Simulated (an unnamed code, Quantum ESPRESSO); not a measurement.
# Al2SeTe, 1 layer: simulated STM images, part 4 of 4

Aim: filled- and empty-state images of Al2SeTe, 1 layer in the Tersoff-Hamann picture.

Quantum ESPRESSO 7.5; plane-wave DFT, LDA, GBRV ultrasoft pseudopotentials; geometry and cross-check by the unnamed code with PAW datasets.

So far. Step 2 (Geometry from the unnamed code): The relaxation lowers the energy by 61 meV an atom. Step 4 (Electrostatic potential): The vacuum slopes by 13 meV/Å, alike on both sides: the field of the images of an uncorrected polar slab, so these levels are no clean work functions.

### Step 10. Cross-check with the unnamed code

A second code with its own PAW datasets, on the same atoms.

Level of this step: plane-wave DFT, PBE, unnamed-code PAW (unnamed code).

input.yaml reads:

```yaml
crystal:
  lattice:
    - [3.9468, 0.0, 0.0]
    - [-1.9734, 3.4180290637, 0.0]
    - [0.0, 0.0, 20.58551648]
  atoms:
    - { symbol: Te, position: [0.3333333333, 0.6666666667, 0.3797788238] }
    - { symbol: Al, position: [0.0, 0.0, 0.4457737912] }
    - { symbol: Al, position: [0.0, 0.0, 0.5710530999] }
    - { symbol: Se, position: [0.3333333333, 0.6666666667, 0.623825762] }
kpoints:
  mp_grid: { grid: [18, 18, 1] }
hamiltonian:
  xc: pbe
scf:
  occupations: { method: fermi_dirac, width: 0.05 }
  convergence: { dr2_threshold: 1.0e-08 }
output:
  band_densities:
    - { e_range: [-1.0, 0.0] }
    - { e_range: [0.0, 1.0] }
    - { e_range: [-0.3, 0.0] }
    - { e_range: [0.0, 2.2] }
  write_potential: true
  write_density: true
  volumetric_format: npy
```

On the command line:

```console
> dft run input.yaml --threads 4 --pin off --max-ram 8192MiB --backend cpu --events-out ev --progress --plain --runs-dir out
```

Numbers of over 12 decimals in the logs are rounded to 6 here.

Output:

```text
[...]
Crystal: 4 atoms, lattice volume = 277.704 Å³
Basis set: ecut = 420 eV, 5481 PW (Γ)
Bands: 23, of which v1, the nominal top of the filled ones, is band 19 counted from 1 (18 counted from 0)
Symmetry: 6 space group operations
[...]
k-points: 37 of 324 (time reversal used)
[...]
SCF iter   1: F=—  HF=-13526.113510 eV  |F-HF|=—  |Δ(HF+E_count)|=         —  Δρ=1.20e-3  dr2=1.53e-2  ethr=1.77e-3  ⟨swp⟩=8.5  Hψ=4899  notcnv=0
[...]
SCF iter   8: F=-13526.113517 eV  HF=-13526.113517 eV  |F-HF|=1.62e-9  |Δ(HF+E_count)|=   1.02e-7  Δρ=9.03e-7  dr2=3.89e-9  ethr=2.63e-11  ⟨swp⟩=5.0  Hψ=2838  notcnv=0
SCF 1 converged in 8 iterations: F = -13526.113517 eV  dr2 = 3.89e-9
[...]
NSCF: frozen V_eff on 36 k-points
[...]
SCF converged after 8 iterations
Free energy (F): -13526.113517 eV
[...]
Internal energy: -13526.113517 eV  (E = F + TS)
E sigma→0 (E₀):  -13526.113517 eV
Fermi energy:    -0.177677 eV
[...]
--- Band table (eV; the first three rows and the last of 37) ---
  k-point 0: bands = [... 15 lower, -2.5329, -1.3515, -1.0018, -1.0018, 0.8812, 2.4752, 3.0964, 3.0964]
  k-point 1: bands = [... 15 lower, -2.5692, -1.3841, -1.2067, -1.0613, 1.0697, 2.6661, 2.9793, 3.1597]
  k-point 2: bands = [... 15 lower, -2.6697, -1.9352, -1.2284, -1.2211, 1.4814, 2.5102, 3.2287, 3.3188]
  k-point 36: bands = [... 15 lower, -4.3979, -3.2118, -2.4152, -2.3543, 0.8268, 2.4098, 2.9426, 3.7787]
--- Band densities, each state counted as filled ---
  window                                       electrons  max residual (eV)  cut levels
  e_range: [-1, 0]                              0.049383             8.8e-6           0
  e_range: [0, 1]                               0.166667             5.5e-7           0
  e_range: [-0.3, 0]                            0.000000                  -           0
  e_range: [0, 2.2]                             2.462963             1.6e-6           0
```

Elapsed: 19 s, on 4 threads of Arm Neoverse V2, shared host; peak memory 0.63 GiB; 60 s of CPU time.

Numbers from this step:

| Item | Value |
| --- | --- |
| free energy | -13526.1135 eV |
| Fermi energy | -0.1777 eV |
| decay constant κ of the states from -1 to 0 eV (the density falls as exp(−2κz)) | 2.148 Å⁻¹ |
| apparent barrier height (κ/0.512)², -1 to 0 eV | 17.58 eV |
| corrugation, 0 to 1 eV, current set at 2.5 Å | 0.7125 Å |
| corrugation, 0 to 1 eV, current set at 3.5 Å | 0.5759 Å |
| decay constant κ of the states from 0 to 1 eV (the density falls as exp(−2κz)) | 1.244 Å⁻¹ |
| apparent barrier height (κ/0.512)², 0 to 1 eV | 5.892 eV |
| corrugation, 0 to 2.2 eV, current set at 2.5 Å | 0.2416 Å |
| corrugation, 0 to 2.2 eV, current set at 3.5 Å | 0.1196 Å |
| decay constant κ of the states from 0 to 2.2 eV (the density falls as exp(−2κz)) | 0.9528 Å⁻¹ |
| apparent barrier height (κ/0.512)², 0 to 2.2 eV | 3.459 eV |

Tip height over the top atom over a1 and a2. Window 0 to 1 eV about the Fermi level; constant current, set by the mean density at 2.5 Å.

Ten even steps from '_' (2.11 Å) to '@' (2.82 Å):
```
::::::----====++++******************++++====----::::::
::::----====++******############******++====----::::::
::----==++++****####%%%%%%%%%%####****++++==----::::::
----==++++**####%%%%%%%%%%%%%%%%####**++++==----::::::
--====++**####%%%%@@@@@@@@@@%%%%####**++====----::::--
--==++**####%%%%@@@@@@@@@@@@%%%%####**++==----::::::--
==++****##%%%%@@@@@@@@@@@@@@%%%%##****++==----::::----
==++**##%%%%@@@@@@@@@@@@@@@@%%%%##**++====--::::::--==
++****##%%@@@@@@@@@@@@@@@@@@%%##****++==--::::::::--==
++**##%%%%@@@@@@@@@@@@@@@@%%%%##**++==----::::::----==
++**##%%%%@@@@@@@@@@@@@@%%%%##**++==----::::::::----==
****##%%%%@@@@@@@@@@@@%%%%##****++==--::......::--==++
****##%%%%@@@@@@@@@@%%%%##****++==--::........::--==++
****##%%%%%%%%%%%%%%%%##****++==--::..........::--==++
****####%%%%%%%%%%####****++==--::....____....::--==++
++****############****++++==--::..__________..::--==++
++******######******++====--::..____________..::--====
++++************++++==----::....__________....::----==
==++++++++++++++====----::....____________....::----==
======++++========----::......__________......::----==
--==========------::::::........____........::::::----
----------------::::::::..................::::::::----
------------::::::::::::::::::::::::::::::::::::::::--
::::::::::::::::::::----------------------::::::::::::
::::::::::::::----------============----------::::::::
::::::::::------========++++++++++========------::::::
::::::::------====++++++********++++++====------::::::
```
Columns: a1 from 0 to 0.963; rows upwards: a2 from 0 to 0.963.

Tip height over the top atom over a1 and a2. Window 0 to 1 eV about the Fermi level; constant current, set by the mean density at 3.5 Å.

Values in Å, 12 rows by 16 columns, each cell a mean:
```
3.32 3.36 3.41 3.47 3.53 3.57 3.60 3.61 3.61 3.59 3.55 3.51 3.45 3.39 3.34 3.32
3.37 3.43 3.50 3.57 3.63 3.66 3.69 3.69 3.67 3.64 3.59 3.52 3.45 3.39 3.35 3.34
3.44 3.51 3.59 3.65 3.70 3.73 3.74 3.73 3.70 3.65 3.58 3.51 3.44 3.37 3.35 3.37
3.50 3.58 3.65 3.71 3.74 3.76 3.75 3.73 3.69 3.63 3.55 3.47 3.40 3.35 3.36 3.41
3.54 3.62 3.68 3.73 3.75 3.75 3.73 3.69 3.64 3.56 3.48 3.40 3.34 3.33 3.38 3.45
3.56 3.63 3.68 3.71 3.72 3.71 3.68 3.62 3.56 3.47 3.38 3.31 3.28 3.31 3.38 3.47
3.55 3.61 3.65 3.66 3.66 3.64 3.59 3.52 3.45 3.36 3.28 3.24 3.24 3.31 3.39 3.47
3.52 3.56 3.58 3.59 3.57 3.53 3.48 3.41 3.33 3.26 3.21 3.20 3.23 3.31 3.38 3.45
3.46 3.48 3.49 3.48 3.46 3.42 3.37 3.32 3.26 3.22 3.21 3.22 3.26 3.32 3.37 3.42
3.40 3.40 3.40 3.39 3.38 3.36 3.33 3.31 3.29 3.29 3.29 3.30 3.31 3.34 3.36 3.38
3.34 3.34 3.34 3.35 3.36 3.37 3.38 3.39 3.39 3.40 3.39 3.38 3.37 3.36 3.35 3.34
3.31 3.32 3.35 3.38 3.42 3.46 3.49 3.51 3.51 3.50 3.48 3.46 3.42 3.38 3.34 3.32
```
Columns: a1 from 0 to 0.963; rows upwards: a2 from 0 to 0.963.

### Step 11. Ground state

Level of this step: plane-wave DFT, LDA, GBRV ultrasoft pseudopotentials (Quantum ESPRESSO 7.5).

scf.w0.in reads:

```
&control
  prefix = 'scf.w0'
  outdir = './out'
  pseudo_dir = './pseudo'
  calculation = 'scf'
  tprnfor = .true.
/
&system
  ibrav = 0
  nat = 4
  ntyp = 3
  ecutwfc = 40
  ecutrho = 200
  occupations = 'smearing'
  smearing = 'gaussian'
  degauss = 0.01
  nosym = .true.
/
&electrons
  conv_thr = 1e-07
  mixing_beta = 0.4
  electron_maxstep = 120
  mixing_mode = 'local-TF'
  diagonalization = 'ppcg'
/
ATOMIC_SPECIES
  Te  127.6000  te_lda_v1.uspp.F.UPF
  Al  26.9815  al_lda_v1.uspp.F.UPF
  Se  78.9710  se_lda_v1.uspp.F.UPF
CELL_PARAMETERS angstrom
  3.94680000002516 0.00000000000000 0.00000000000000
  -1.97340000001258 3.41802906367821 0.00000000000000
  0.00000000000000 0.00000000000000 20.58551648000000
ATOMIC_POSITIONS crystal
  Te  0.333333333333 0.666666666667 0.379778823791
  Al  -0.000000000000 -0.000000000000 0.445773791204
  Al  0.000000000000 -0.000000000000 0.571053099886
  Se  0.333333333333 0.666666666667 0.623825762019
K_POINTS automatic
  12 12 1 0 0 0
```

On the command line:

```console
> OMP_NUM_THREADS=1 mpirun -n 4 pw.x -nk 4 -in scf.w0.in > scf.w0.out
```

Output:

```text
[banner, memory and clock lines left out]
Program PWSCF v.7.5 starts

          URL

 %%%%%%%%%%%%%%%%%%%%%%%%%%%%%%%%%%%%%%%%%%%%%%%%%%%%%%%%%%%%%%%%%%%%%%%%%%%%%%
     Error in routine iosys (1):
     PPCG diagonalization not supported anymore (Dec. 2024)
 %%%%%%%%%%%%%%%%%%%%%%%%%%%%%%%%%%%%%%%%%%%%%%%%%%%%%%%%%%%%%%%%%%%%%%%%%%%%%%

     stopping ...
[the rest left out]
```

The input was rejected at the start.

The fault put into the input: an eigensolver that this release has dropped (electrons.diagonalization = "ppcg").

The message: “iosys (1): PPCG diagonalization not supported anymore (Dec. 2024)”. This release no longer has that solver; david, paro or rmm-davidson serve.

### Step 12. Self-consistent run, with K_POINTS = [1, 1, 1]

One more run, with a changed input.

scf.bad.in reads:

```
&control
  prefix = 'scf.bad'
  outdir = './out'
  pseudo_dir = './pseudo'
  calculation = 'scf'
  tprnfor = .true.
/
&system
  ibrav = 0
  nat = 4
  ntyp = 3
  ecutwfc = 40
  ecutrho = 200
  occupations = 'smearing'
  smearing = 'gaussian'
  degauss = 0.01
/
&electrons
  conv_thr = 1e-07
  mixing_beta = 0.4
  electron_maxstep = 100
  mixing_mode = 'local-TF'
/
ATOMIC_SPECIES
  Te  127.6000  te_lda_v1.uspp.F.UPF
  Al  26.9815  al_lda_v1.uspp.F.UPF
  Se  78.9710  se_lda_v1.uspp.F.UPF
CELL_PARAMETERS angstrom
  3.94680000002516 0.00000000000000 0.00000000000000
  -1.97340000001258 3.41802906367821 0.00000000000000
  0.00000000000000 0.00000000000000 20.58551648000000
ATOMIC_POSITIONS crystal
  Te  0.333333333333 0.666666666667 0.379778823791
  Al  -0.000000000000 -0.000000000000 0.445773791204
  Al  0.000000000000 -0.000000000000 0.571053099886
  Se  0.333333333333 0.666666666667 0.623825762019
K_POINTS automatic
  1 1 1 0 0 0
```

On the command line:

```console
> OMP_NUM_THREADS=1 mpirun -n 4 pw.x -nk 1 -in scf.bad.in > scf.bad.out
```

Output:

```text
[banner, memory and clock lines left out]
Program PWSCF v.7.5 starts
[citation notice left out]

[...]
Message from routine setup:
[...]
bravais-lattice index     =            0
     lattice parameter (alat)  =       7.4584  a.u.
     unit-cell volume          =    1874.0417 (a.u.)^3
     number of atoms/cell      =            4
     number of atomic types    =            3
     number of electrons       =        18.00
     number of Kohn-Sham states=           13
     kinetic-energy cutoff     =      40.0000  Ry
     charge density cutoff     =     200.0000  Ry
     scf convergence threshold =      1.0E-07
     mixing beta               =       0.4000
     number of iterations used =            8  local-TF  mixing
     Exchange-correlation= SLA  PZ   NOGX NOGC
                           (   1   1   0   0   0   0   0)

[...]
PseudoPot. # 1 for Te read from file:
     ./pseudo/te_lda_v1.uspp.F.UPF
     Pseudo is Ultrasoft + core correction, Zval =  6.0
     Generated by new atomic code, or converted to UPF format
     Using radial grid of  891 points,  5 beta functions with:
                l(1) =   0
                l(2) =   0
                l(3) =   1
                l(4) =   1
                l(5) =   2
     Q(r) pseudized with  6 coefficients,  rinner =    1.800   1.800   1.800
                                                       1.800   1.800

     PseudoPot. # 2 for Al read from file:
     ./pseudo/al_lda_v1.uspp.F.UPF
     Pseudo is Ultrasoft + core correction, Zval =  3.0
     Generated by new atomic code, or converted to UPF format
     Using radial grid of  893 points,  3 beta functions with:
                l(1) =   0
                l(2) =   1
                l(3) =   2
     Q(r) pseudized with  8 coefficients,  rinner =    0.900   0.900   0.900
                                                       0.900   0.900

     PseudoPot. # 3 for Se read from file:
     ./pseudo/se_lda_v1.uspp.F.UPF
     Pseudo is Ultrasoft + core correction, Zval =  6.0
     Generated by new atomic code, or converted to UPF format
     Using radial grid of  877 points,  6 beta functions with:
                l(1) =   0
                l(2) =   0
                l(3) =   1
                l(4) =   1
                l(5) =   2
                l(6) =   2
     Q(r) pseudized with  8 coefficients,  rinner =    1.300   1.300   1.300
                                                       1.300   1.300

     atomic species   valence    mass     pseudopotential
     Te                6.00   127.60000     Te( 1.00)
     Al                3.00    26.98150     Al( 1.00)
     Se                6.00    78.97100     Se( 1.00)

      6 Sym. Ops. (no inversion) found

[...]
number of k points=     1  Gaussian smearing, width (Ry)=  0.0100
[...]
Dense  grid:    89575 G-vectors     FFT dimensions: (  36,  36, 180)

     Smooth grid:    63841 G-vectors     FFT dimensions: (  32,  32, 160)

     Initial potential from superposition of free atoms

     starting charge      17.9954, renormalised to      18.0000

     negative rho (up, down):  1.902E-04 0.000E+00
     Starting wfcs are   16 randomized atomic wfcs

     Self-consistent Calculation

     iteration #  1     ecut=    40.00 Ry     beta= 0.40
     Davidson diagonalization with overlap
     ethr =  1.00E-02,  avg # of iterations =  2.0

     negative rho (up, down):  3.170E-04 0.000E+00

     total energy              =     -82.20829109 Ry
     estimated scf accuracy    <       0.46827983 Ry

     iteration #  2     ecut=    40.00 Ry     beta= 0.40
[...]
negative rho (up, down):  8.697E-04 0.000E+00

[...]
total energy              =     -82.14236932 Ry
     estimated scf accuracy    <       0.20935943 Ry

     iteration #  3     ecut=    40.00 Ry     beta= 0.40
[...]
negative rho (up, down):  1.722E-03 0.000E+00

[...]
total energy              =     -82.17493389 Ry
     estimated scf accuracy    <       0.00835621 Ry

     iteration #  4     ecut=    40.00 Ry     beta= 0.40
[...]
negative rho (up, down):  2.965E-03 0.000E+00

[...]
total energy              =     -82.17628230 Ry
     estimated scf accuracy    <       0.00410727 Ry

     iteration #  5     ecut=    40.00 Ry     beta= 0.40
[...]
negative rho (up, down):  2.993E-03 0.000E+00

[...]
total energy              =     -82.17650477 Ry
     estimated scf accuracy    <       0.00101057 Ry

     iteration #  6     ecut=    40.00 Ry     beta= 0.40
[...]
negative rho (up, down):  2.911E-03 0.000E+00

[...]
total energy              =     -82.17651691 Ry
     estimated scf accuracy    <       0.00043619 Ry

[...]
iteration # 11     ecut=    40.00 Ry     beta= 0.40
[...]
negative rho (up, down):  5.243E-04 0.000E+00

[...]
total energy              =     -82.17650367 Ry
     estimated scf accuracy    <       0.00000106 Ry

     iteration # 12     ecut=    40.00 Ry     beta= 0.40
[...]
negative rho (up, down):  5.036E-04 0.000E+00

[...]
total energy              =     -82.17650387 Ry
     estimated scf accuracy    <       0.00000131 Ry

     iteration # 13     ecut=    40.00 Ry     beta= 0.40
[...]
negative rho (up, down):  3.422E-04 0.000E+00

[...]
total energy              =     -82.17650343 Ry
     estimated scf accuracy    <       0.00000038 Ry

     iteration # 14     ecut=    40.00 Ry     beta= 0.40
[...]
negative rho (up, down):  2.974E-04 0.000E+00

[...]
End of self-consistent calculation

          k = 0.0000 0.0000 0.0000 (  8005 PWs)   bands (ev):

   -14.5516 -13.5959  -7.7654  -5.1270  -2.9329  -2.9329  -2.3798  -2.0322
    -2.0322  -0.3163   0.9658   1.4881   1.4881

     the Fermi energy is    -1.2553 ev

!    total energy              =     -82.17650344 Ry
     estimated scf accuracy    <       0.00000009 Ry
     smearing contrib. (-TS)   =      -0.00000000 Ry
     internal energy E=F+TS    =     -82.17650344 Ry

     The total energy is F=E-TS. E is the sum of the following terms:
     one-electron contribution =    -204.14163627 Ry
     hartree contribution      =     106.44364727 Ry
     xc contribution           =     -52.31261025 Ry
     ewald contribution        =      67.83409581 Ry

     convergence has been achieved in  14 iterations

     negative rho (up, down):  2.974E-04 0.000E+00

     Forces acting on atoms (cartesian axes, Ry/au):

     atom    1 type  1   force =     0.00000000    0.00000000   -0.02138649
     atom    2 type  2   force =     0.00000000    0.00000000   -0.04364900
     atom    3 type  2   force =     0.00000000    0.00000000    0.06009793
     atom    4 type  3   force =     0.00000000    0.00000000    0.00493756

     Total force =     0.077452     Total SCF correction =     0.000255

[...]
```

Residual by cycle:

cycle, log10 residual and a bar from the least value:
```
        1       -0.3 ##############################
        2       -0.7 ############################
        3       -2.1 ######################
        5       -3.0 ##################
        6       -3.4 ################
        7       -3.9 ##############
        8       -3.9 ##############
        9       -4.2 #############
       10       -4.6 ###########
       12       -5.9 #####
       13       -6.4 ###
       14       -7.0
```

The SCF loop closed, but a setting was changed on purpose, so the numbers serve as a test and not as the result.

The fault put into the input: the zone centre alone in the plane of the slab (K_POINTS = [1, 1, 1]).

Beside the run it was changed from:

```
        quantity   this run  unchanged run  difference
free energy (eV)  -1118.068      -1131.229          13
  SCF iterations         14             14
```

The free energy moves by +3.3e+03 meV an atom.

### Step 13. Results

```yaml
corrugation_0_to_1_ev_current_set_at_2p5_a: 0.58 Å
corrugation_0_to_1_ev_current_set_at_3p5_a: 0.52 Å
corrugation_0_to_2p2_ev_current_set_at_2p5_a: 0.21 Å
corrugation_0_to_2p2_ev_current_set_at_3p5_a: 0.16 Å
```

In words: The largest range of heights, 0.58 Å, belongs to the window 0 to 1 eV. For empty states (0 to 1 eV) the brightest point lies 0.0 Å, in the plane, from a top Se atom, and the map's contrast (largest over least) is 4.0. Corrugations from the two codes differ by at most 0.13 Å; the cause was not traced. The unnamed code ran under PBE. The images are Tersoff-Hamann maps for an s-wave tip at heights below those of a real microscope, with no tip-induced band bending. Spin-orbit coupling is left out; depending on the atoms that carry the levels of interest, it can split and shift them by tens to hundreds of meV.

[Logs are printed without paths, hosts, clocks, repeated set-up lines and the standing remarks that a program may print on its own settings, such as how far it seeks lower states.]

[Hosts, paths, dates, database ids (printed as entryN), source tags and the programs' standing remarks are cut or masked in the printed files.]

[Maps of the electrostatic potential energy from the unnamed code leave out the sawtooth potential of an applied field or a dipole correction, so their vacuum need not be flat; planar profiles and work functions include it.]
